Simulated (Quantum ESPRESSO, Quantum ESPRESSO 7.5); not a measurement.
# In2S2, 2 layers, AA' stacking, stepped through the field along the normal

What law, if any, do the results for In2S2, 2 layers, AA' stacking follow against the field along the normal?

Calculated with Quantum ESPRESSO 7.5; plane-wave DFT, PBE, GBRV ultrasoft pseudopotentials (geometry by pw.x at PBE-D3(BJ), GBRV ultrasoft).

**1. The starting structure**

The cell holds 8 atoms: 4 S and 4 In. Cell: a = 3.900 Å, b = 3.900 Å, c = 30.225 Å, α = 90.0°, β = 90.0°, γ = 120.0°. It derives from In2S2. Vacuum lies along c.

Set-up: Cell and atoms are relaxed without a field with a D3(BJ) correction and then held. Sawtooth field with dipole correction, 17 Å of vacuum in the starting cell, Fermi-Dirac smearing of 0.002 Ry; bands along a path at each field.

Members -0.05, 0.1, -0.1, 0.2, -0.2, 0.3 and -0.3 took the same steps and show in the table alone.

**2. Relaxing cell and ions of the reference**

What the set-up leaves free in this member is relaxed.

Input file ref.relax.in:

```
&control
  prefix = 'ref.relax'
  outdir = './out'
  pseudo_dir = './pseudo'
  nstep = 80
  forc_conv_thr = 0.0004
  calculation = 'vc-relax'
  etot_conv_thr = 1e-06
/
&system
  ibrav = 0
  nat = 8
  ntyp = 2
  ecutwfc = 50
  ecutrho = 250
  vdw_corr = 'grimme-d3'
  dftd3_version = 4
  occupations = 'smearing'
  smearing = 'fd'
  degauss = 0.004
/
&electrons
  conv_thr = 1e-09
  mixing_beta = 0.4
  electron_maxstep = 120
  mixing_mode = 'plain'
/
&ions
/
&cell
  cell_dofree = '2Dxy'
  press_conv_thr = 0.3
/
ATOMIC_SPECIES
  S   32.0600  s_pbe_v1.4.uspp.F.UPF
  In  114.8180  in_pbe_v1.4.uspp.F.UPF
CELL_PARAMETERS angstrom
  3.90000000000000 0.00000000000000 0.00000000000000
  -1.95000000000000 3.37749907475931 0.00000000000000
  0.00000000000000 0.00000000000000 30.22511219648008
ATOMIC_POSITIONS crystal
  S   0.333333333300 0.666666666700 0.281223108280
  In  0.000000000000 0.000000000000 0.317162695272
  In  0.000000000000 0.000000000000 0.411124298509
  S   0.333333333300 0.666666666700 0.447063885500
  S   0.000000000000 0.000000000000 0.552936114500
  In  0.333333333300 0.666666666700 0.588875701491
  In  0.333333333300 0.666666666700 0.682837304728
  S   0.000000000000 0.000000000000 0.718776891720
K_POINTS automatic
  12 12 1 0 0 0
```

The run is started by

```console
$ OMP_NUM_THREADS=1 mpirun -n 4 pw.x -nk 4 -in ref.relax.in > ref.relax.out
```

What it wrote:

```text
Program PWSCF v.7.5 starts
[citation notice left out]

     Parallel version (MPI & OpenMP), running on       4 processor cores
     Number of MPI processes:                 4
     Threads/MPI process:                     1

     MPI processes distributed on     1 nodes
[...]
Current dimensions of program PWSCF are:
     Max number of different atomic species (ntypx) = 10
     Max number of k-points (npk) =  40000
     Max angular momentum in pseudopotentials (lmaxx) =  4
     Message from routine setup:
     using ibrav=0 with symmetry is DISCOURAGED, use correct ibrav instead

     K-points division:     npool     =       4
     Subspace diagonalization in iterative solution of the eigenvalue problem:
     a serial algorithm will be used

     G-vector sticks info
     --------------------
     sticks:   dense  smooth     PW     G-vecs:    dense   smooth      PW
     Sum         931     745    211               179333   128393   20161

     Using Slab Decomposition

     bravais-lattice index     =            0
     lattice parameter (alat)  =       7.3699  a.u.
     unit-cell volume          =    2686.7321 (a.u.)^3
     number of atoms/cell      =            8
     number of atomic types    =            2
     number of electrons       =        76.00
     number of Kohn-Sham states=           46
     kinetic-energy cutoff     =      50.0000  Ry
     charge density cutoff     =     250.0000  Ry
     scf convergence threshold =      1.0E-09
     mixing beta               =       0.4000
     number of iterations used =            8  plain     mixing
     energy convergence thresh.=      1.0E-06
     force convergence thresh. =      4.0E-04
     press convergence thresh. =      3.0E-01
     Exchange-correlation=  SLA  PW   PBX  PBC
                           (   1   4   3   4   0   0   0)
     nstep                     =           80

     celldm(1)=   7.369932  celldm(2)=   0.000000  celldm(3)=   0.000000
     celldm(4)=   0.000000  celldm(5)=   0.000000  celldm(6)=   0.000000

     crystal axes: (cart. coord. in units of alat)
               a(1) = (   1.000000   0.000000   0.000000 )
               a(2) = (  -0.500000   0.866025   0.000000 )
               a(3) = (   0.000000   0.000000   7.750029 )

     reciprocal axes: (cart. coord. in units 2 pi/alat)
               b(1) = (  1.000000  0.577350 -0.000000 )
               b(2) = (  0.000000  1.154701  0.000000 )
               b(3) = (  0.000000 -0.000000  0.129032 )

     PseudoPot. # 1 for S  read from file:
     ./pseudo/s_pbe_v1.4.uspp.F.UPF
     Pseudo is Ultrasoft + core correction, Zval =  6.0
     Generated by new atomic code, or converted to UPF format
     Using radial grid of  907 points,  6 beta functions with:
                l(1) =   0
                l(2) =   0
                l(3) =   1
                l(4) =   1
                l(5) =   2
                l(6) =   2
     Q(r) pseudized with  8 coefficients,  rinner =    1.300   1.300   1.300
                                                       1.300   1.300

     PseudoPot. # 2 for In read from file:
     ./pseudo/in_pbe_v1.4.uspp.F.UPF
     Pseudo is Ultrasoft + core correction, Zval = 13.0
     Generated by new atomic code, or converted to UPF format
     Using radial grid of  889 points,  6 beta functions with:
                l(1) =   0
                l(2) =   0
                l(3) =   1
                l(4) =   1
                l(5) =   2
                l(6) =   2
     Q(r) pseudized with  6 coefficients,  rinner =    1.400   1.400   1.400
                                                       1.400   1.400

     atomic species   valence    mass     pseudopotential
     S                 6.00    32.06000     S ( 1.00)
     In               13.00   114.81800     In( 1.00)

     12 Sym. Ops., with inversion, found ( 6 have fractional translation)

   Cartesian axes

     site n.     atom                  positions (alat units)
         1        S      tau(   1) = (  -0.0000000   0.5773503   2.1794872  )
         2        In     tau(   2) = (   0.0000000   0.0000000   2.4580200  )
         3        In     tau(   3) = (   0.0000000   0.0000000   3.1862251  )
         4        S      tau(   4) = (  -0.0000000   0.5773503   3.4647580  )
         5        S      tau(   5) = (   0.0000000   0.0000000   4.2852708  )
         6        In     tau(   6) = (  -0.0000000   0.5773503   4.5638036  )
         7        In     tau(   7) = (  -0.0000000   0.5773503   5.2920088  )
         8        S      tau(   8) = (   0.0000000   0.0000000   5.5705416  )

     --------------------------------------------
     DFT-D3 Dispersion Correction (3-body terms):
     --------------------------------------------
       Reference C6 values for interpolation:

         atom   Coordination number   C6
         S          0.000           268.01
         S          0.995           261.99
         S          1.990           251.62
         In         0.000          1515.48
         In         0.963          1357.98
         In         1.938           855.83
         In         2.935           621.66

       Values used:

         atom   Coordination number  R0_AB[au]  C6      C8
         S          3.009            3.128    251.62  12327.26
         In         4.700            4.027    621.66  91928.85
         In         4.720            4.027    621.66  91928.85
         S          3.047            3.128    251.62  12327.26
         S          3.047            3.128    251.62  12327.26
         In         4.720            4.027    621.66  91928.85
         In         4.700            4.027    621.66  91928.85
         S          3.009            3.128    251.62  12327.26

         Molecular C6 ( Ry / a.u.^6 ) =     26575.60

     number of k points=    19  Fermi-Dirac smearing, width (Ry)=  0.0040
                       cart. coord. in units 2pi/alat
        k(    1) = (   0.0000000   0.0000000   0.0000000), wk =   0.0138889
        k(    2) = (   0.0000000   0.0962250   0.0000000), wk =   0.0833333
        k(    3) = (   0.0000000   0.1924501   0.0000000), wk =   0.0833333
        k(    4) = (   0.0000000   0.2886751   0.0000000), wk =   0.0833333
        k(    5) = (   0.0000000   0.3849002   0.0000000), wk =   0.0833333
        k(    6) = (   0.0000000   0.4811252   0.0000000), wk =   0.0833333
        k(    7) = (   0.0000000  -0.5773503   0.0000000), wk =   0.0416667
        k(    8) = (   0.0833333   0.1443376   0.0000000), wk =   0.0833333
        k(    9) = (   0.0833333   0.2405626   0.0000000), wk =   0.1666667
[...]
one-electron contribution =   -3663.88721814 Ry
     hartree contribution      =    1865.69526076 Ry
     xc contribution           =    -184.97223508 Ry
     ewald contribution        =    1352.54287331 Ry
     DFT-D3 Dispersion         =      -0.13540067 Ry

     convergence has been achieved in   9 iterations

     negative rho (up, down):  8.216E-04 0.000E+00

     Forces acting on atoms (cartesian axes, Ry/au):

     atom    1 type  1   force =    -0.00000000    0.00000000   -0.00614909
     atom    2 type  2   force =     0.00000000    0.00000000    0.00112928
     atom    3 type  2   force =     0.00000000   -0.00000000    0.00035848
     atom    4 type  1   force =     0.00000000   -0.00000000    0.00696018
     atom    5 type  1   force =     0.00000000   -0.00000000   -0.00696018
     atom    6 type  2   force =    -0.00000000    0.00000000   -0.00035848
     atom    7 type  2   force =    -0.00000000   -0.00000000   -0.00112928
     atom    8 type  1   force =     0.00000000    0.00000000    0.00614909

     Total force =     0.013241     Total SCF correction =     0.000096

     Computing stress (Cartesian axis) and pressure

     negative rho (up, down):  8.216E-04 0.000E+00
          total   stress  (Ry/bohr**3)                   (kbar)     P=        0.04
  -0.00001439  -0.00000000   0.00000000           -2.12       -0.00        0.00
  -0.00000000  -0.00001439   0.00000000           -0.00       -2.12        0.00
  -0.00000000  -0.00000000   0.00002957           -0.00       -0.00        4.35

     Energy error            =      2.4E-03 Ry
     Gradient error          =      7.0E-03 Ry/Bohr
     Cell gradient error     =      2.1E+00 kbar

     number of scf cycles    =   3
     number of bfgs steps    =   2

     enthalpy           old  =    -630.7542930087 Ry
     enthalpy           new  =    -630.7567198772 Ry

     CASE: enthalpy          _new < enthalpy          _old

     new trust radius        =       0.0137626501 bohr
     new conv_thr            =       0.0000000002 Ry

     new unit-cell volume =   2699.22622 a.u.^3 (   399.98406 Ang^3 )
     density =      2.43906 g/cm^3

CELL_PARAMETERS (angstrom)
   3.909057552   0.000000000   0.000000000
  -1.954528776   3.385343145   0.000000000
   0.000000000   0.000000000  30.225112196

ATOMIC_POSITIONS (crystal)
S                0.3333333333        0.6666666667        0.2800521290
In               0.0000000000        0.0000000000        0.3183918626
In              -0.0000000000       -0.0000000000        0.4100492815
S                0.3333333333        0.6666666667        0.4482821404
S                0.0000000000        0.0000000000        0.5517178596
In               0.3333333333        0.6666666667        0.5899507185
In               0.3333333333        0.6666666667        0.6816081374
S               -0.0000000000       -0.0000000000        0.7199478710

[...]
NEW-OLD atomic charge density approx. for the potential
     New effective cutoffs (rho, wfc):  249.87   49.99

     negative rho (up, down):  8.194E-04 0.000E+00

     total cpu time spent up to now is      304.3 secs

     per-process dynamical memory:   231.0 Mb

[...]
!    total energy              =    -630.75699597 Ry
[...]
Total force =     0.010457     Total SCF correction =     0.000016
[...]
number of bfgs steps    =   3
[...]
new trust radius        =       0.0215243328 bohr
[...]
!    total energy              =    -630.75735448 Ry
[...]
Total force =     0.011642     Total SCF correction =     0.000016
[...]
number of bfgs steps    =   4
[...]
new trust radius        =       0.0236767661 bohr
[...]
!    total energy              =    -630.75848433 Ry
[...]
Total force =     0.000850     Total SCF correction =     0.000004
[...]
number of bfgs steps    =   9
[...]
new trust radius        =       0.0013289368 bohr
[...]
Self-consistent Calculation

     iteration #  1     ecut=    50.00 Ry     beta= 0.40
     Davidson diagonalization with overlap
     ethr =  1.00E-06,  avg # of iterations =  2.0

     Threshold (ethr) on eigenvalues was too large:
     Diagonalizing with lowered threshold

     Davidson diagonalization with overlap
     ethr =  9.49E-10,  avg # of iterations =  5.0

     negative rho (up, down):  6.595E-04 0.000E+00

     total cpu time spent up to now is      928.2 secs

     total energy              =    -630.75848494 Ry
     estimated scf accuracy    <       0.00000141 Ry

[...]
iteration #  8     ecut=    50.00 Ry     beta= 0.40
[...]
negative rho (up, down):  6.594E-04 0.000E+00

[...]
End of self-consistent calculation

          k = 0.0000 0.0000 0.0000 ( 16059 PWs)   bands (ev):

   -13.8267 -13.8265 -13.6359 -13.6359 -13.6357 -13.6357 -13.5615 -13.5615
   -13.5615 -13.5615 -13.5246 -13.5246 -13.5246 -13.5246 -13.3965 -13.3929
   -13.3456 -13.3456 -13.3454 -13.3454 -12.4271 -12.2799 -12.1679 -12.0699
    -5.2721  -5.0969  -3.0411  -2.6072  -0.7185  -0.7185  -0.6052  -0.6052
    -0.5760  -0.5760  -0.5388  -0.5388  -0.2948   0.3328   1.7785   2.2927
     3.3500   3.4165   5.6568   5.6568   5.7377   5.7377

          k =-0.0000 0.0969 0.0000 ( 16081 PWs)   bands (ev):

   -13.8286 -13.8285 -13.6631 -13.6608 -13.6328 -13.6325 -13.6043 -13.6025
   -13.5549 -13.5549 -13.5279 -13.5278 -13.5211 -13.5211 -13.3924 -13.3903
   -13.3462 -13.3461 -13.3263 -13.3261 -12.3423 -12.1983 -12.0916 -11.9964
    -5.2205  -5.0578  -3.0302  -2.6695  -1.0606  -0.9970  -0.9324  -0.8979
    -0.8022  -0.6827  -0.6499  -0.6057  -0.1533   0.3638   2.1246   2.5272
     3.6794   3.7517   5.2318   5.3249   5.7264   5.7989

          k =-0.0000 0.1937 0.0000 ( 16093 PWs)   bands (ev):

   -13.8449 -13.8436 -13.7156 -13.7092 -13.6888 -13.6865 -13.6262 -13.6259
   -13.5371 -13.5370 -13.5355 -13.5353 -13.5092 -13.5092 -13.3964 -13.3952
   -13.3477 -13.3476 -13.2847 -13.2843 -12.1139 -11.9770 -11.8822 -11.7944
    -5.0887  -4.9714  -3.0670  -2.9470  -1.8717  -1.6877  -1.5884  -1.3041
    -1.0147  -0.8848  -0.8409  -0.7822  -0.0482   0.3338   2.7078   2.9239
     3.9829   4.1140   4.8068   4.9155   5.7153   5.8737

          k =-0.0000 0.2906 0.0000 ( 16030 PWs)   bands (ev):

   -13.8938 -13.8895 -13.7804 -13.7745 -13.7349 -13.7329 -13.6212 -13.6209
   -13.5453 -13.5451 -13.5128 -13.5127 -13.4887 -13.4887 -13.4058 -13.4050
   -13.3492 -13.3491 -13.2428 -13.2426 -11.7940 -11.6670 -11.5855 -11.5088
    -4.9726  -4.9440  -3.5168  -3.4050  -2.5822  -2.3012  -1.9546  -1.4499
    -1.2770  -1.1401  -1.0806  -1.0089  -0.0159   0.1568   3.0556   3.1011
     3.3200   3.5242   5.1296   5.2477   5.3637   5.4236

          k =-0.0000 0.3874 0.0000 ( 16024 PWs)   bands (ev):

   -13.9524 -13.9474 -13.8498 -13.8455 -13.7364 -13.7348 -13.6197 -13.6193
   -13.5546 -13.5544 -13.4887 -13.4886 -13.4650 -13.4650 -13.4155 -13.4149
   -13.3497 -13.3495 -13.2086 -13.2085 -11.4450 -11.3332 -11.2638 -11.2030
    -5.1206  -5.0463  -4.1638  -4.0359  -2.8799  -2.5260  -1.9025  -1.5160
    -1.4299  -1.3759  -1.3009  -1.2206  -0.2054  -0.1336   2.7270   2.9539
     3.0249   3.1513   4.7740   5.0549   5.2196   5.4087

          k =-0.0000 0.4843 0.0000 ( 16072 PWs)   bands (ev):

   -13.9938 -13.9900 -13.8944 -13.8914 -13.7328 -13.7315 -13.6200 -13.6197
   -13.5612 -13.5609 -13.4715 -13.4714 -13.4464 -13.4464 -13.4224 -13.4221
   -13.3490 -13.3488 -13.1863 -13.1861 -11.1533 -11.0650 -11.0021 -10.9613
    -5.3958  -5.3099  -4.6574  -4.5645  -2.7420  -2.4024  -1.7294  -1.6794
    -1.5385  -1.4522  -1.4104  -1.3673  -0.6469  -0.4068   2.4574   2.7372
     2.7811   3.0522   4.5748   4.7951   5.0105   5.2434

[...]
-13.5454 -13.5453 -13.4927 -13.4926 -13.4715 -13.4714 -13.4079 -13.4
[key lines of the parts left out:]
total energy              =    -630.75848553 Ry
the Fermi energy is     1.1466 ev
convergence has been achieved in   8 iterations
```

It took 23 min on 4 MPI ranks of Arm Neoverse V2, shared host; peak memory 1.5 GiB; 1.5 h of CPU time.

The steps of the relaxation:

```csv
step,energy less that of the first step (eV),largest force (eV/Å),volume (Å³)
1,0.0000,0.7747,398.13
2,-0.0652,0.4287,399.29
3,-0.0983,0.1790,400.18
4,-0.1020,0.1160,399.98
5,-0.1069,0.1543,399.12
6,-0.1122,0.1634,397.79
7,-0.1190,0.1213,395.37
8,-0.1219,0.0436,393.20
9,-0.1222,0.0224,392.95
10,-0.1223,0.0106,392.94
11,-0.1223,0.0125,392.93
12,-0.1223,0.0126,392.87
13,-0.1223,0.0095,392.71
14,-0.1223,0.0083,392.61
15,-0.1215,0.0081,392.61
```

```
cell as run  before  after  change
      a (Å)   3.900  3.873  -0.7 %
      b (Å)   3.900  3.873  -0.7 %
```

The atoms that moved most (Å, along periodic axes as changes of fractional coordinates times the final cell, across vacuum about the mean position):

| atom | dx | dy | dz | length |
| --- | --- | --- | --- | --- |
| S5 | 0.000 | 0.000 | -0.092 | 0.092 |
| S4 | 0.000 | 0.000 | 0.092 | 0.092 |
| S1 | 0.000 | 0.000 | -0.077 | 0.077 |
| S8 | 0.000 | 0.000 | 0.077 | 0.077 |
| In7 | 0.000 | 0.000 | -0.031 | 0.031 |
| In2 | 0.000 | 0.000 | 0.031 | 0.031 |
| In6 | 0.000 | 0.000 | 0.011 | 0.011 |
| In3 | 0.000 | 0.000 | -0.011 | 0.011 |

 The last row is no step: it is a fresh SCF in the final cell with a new plane-wave basis, +1 meV from the row before.

This step gave:

| Quantity | Value |
| --- | --- |
| free energy | -8581.9056 eV |
| Fermi energy | 1.155 eV |

(Continued in part 2 of 4.)

[Logs are printed without paths, hosts, clocks, repeated set-up lines and the standing remarks that a program may print on its own settings, such as how far it seeks lower states.]

[Hosts, paths, dates, database ids (printed as entryN), source tags and the programs' standing remarks are cut or masked in the printed files.]

[Maps of the electrostatic potential energy from the unnamed code leave out the sawtooth potential of an applied field or a dipole correction, so their vacuum need not be flat; planar profiles and work functions include it.]
